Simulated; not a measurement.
# Cl-SiC-Cl chair under W2CO2 MXene, AA': dipole of the cell against applied field, fitted and tested on a withheld row

System: Cl-SiC-Cl chair under W2CO2 MXene, AA', 2 Cl, 2 C, 1 Si, 2 O and 2 W in the cell. Cell as run: a = 3.147, b = 3.147, c = 29.661 Å, angles 90.0, 90.0, 120.0°, 9 atoms. From the study “Stack of Cl-SiC-Cl chair under W2CO2 MXene, upper layer turned by 180° in a perpendicular field”.

Method: plane-wave DFT, PBE-D3(BJ), built-in PAW; response to a field along the normal, atoms held. The program's warnings: vacuum below Fermi and xc potential rough in thin density. There is no gap over 0.03 eV, with or without the field. The main runs have no spin polarisation; a magnetic state could lie lower and would change these results. The field series itself is without spin-orbit coupling.

Computed values, one withheld:

| applied field (V/Å) | dipole of the cell (e·Å) |
| --- | --- |
| -0.25 | -0.1920 |
| -0.03 | -0.0579 |
| 0 | -0.0397 |
| 0.03 | -0.0214 |
| 0.15 | ? |
| 0.25 | 0.1119 |

**Question.** Fit the rows given and predict the dipole of the cell at applied field = 0.15 V/Å.

**Law.** In a weak field the induced dipole is proportional to the field, so the points should lie on a straight line whose intercept is the permanent dipole. In symbols, p = c0 + c1 F, with dipole of the cell in e·Å.

**Fit.** Least squares on 5 rows: the means are 0 for F and -0.03982 for the value; the sums about the means are Sxx = 0.1268 and Sxy = 0.07707. So c1 = Sxy/Sxx = 0.607808 and c0 = -0.03982 − c1 × 0 = -0.03982.

| applied field (V/Å) | computed | fit | computed − fit |
| --- | --- | --- | --- |
| -0.25 | -0.1920 | -0.19177 | -0.00023 |
| -0.03 | -0.0579 | -0.05805 | 0.00015 |
| 0 | -0.0397 | -0.03982 | 0.00012 |
| 0.03 | -0.0214 | -0.02159 | 0.00019 |
| 0.25 | 0.1119 | 0.11213 | -0.00023 |

The slope, 0.608 e Å²/V, is the response of the cell; times 14.40 eV Å it is a polarisability volume α of 8.75 Å³. Over the cell's area of 8.574 Å², 4πα/A = 12.8 Å, which in a slab model is d (1 − 1/ε).

**Prediction.** At applied field = 0.15 V/Å the law predicts 0.05135 e·Å. The computed value is 0.0514 e·Å, within one unit of its last digit of the prediction. The row lies between fitted rows, so this is an interpolation. The miss is of the size of the rounding of the printed values.

Wall times in the study that this comes from, which may hold more runs than are used here (PBE-D3(BJ), SiW2C2Cl2O2, 9 atoms, k-mesh 18×18×1, cutoff 420 eV), all on 4 threads of Arm Neoverse N1, shared host:

| run | runs | wall time |
| --- | --- | --- |
| SCF, bands and DOS | 2 | 77 to 80 s each |
| SCF and bands | 4 | 43 to 52 s each |

[Hosts, paths, dates, database ids (printed as entryN), source tags and the programs' standing remarks are cut or masked in the printed files.]

[Maps of the electrostatic potential energy from the program leave out the sawtooth potential of an applied field or a dipole correction, so their vacuum need not be flat; planar profiles and work functions include it.]
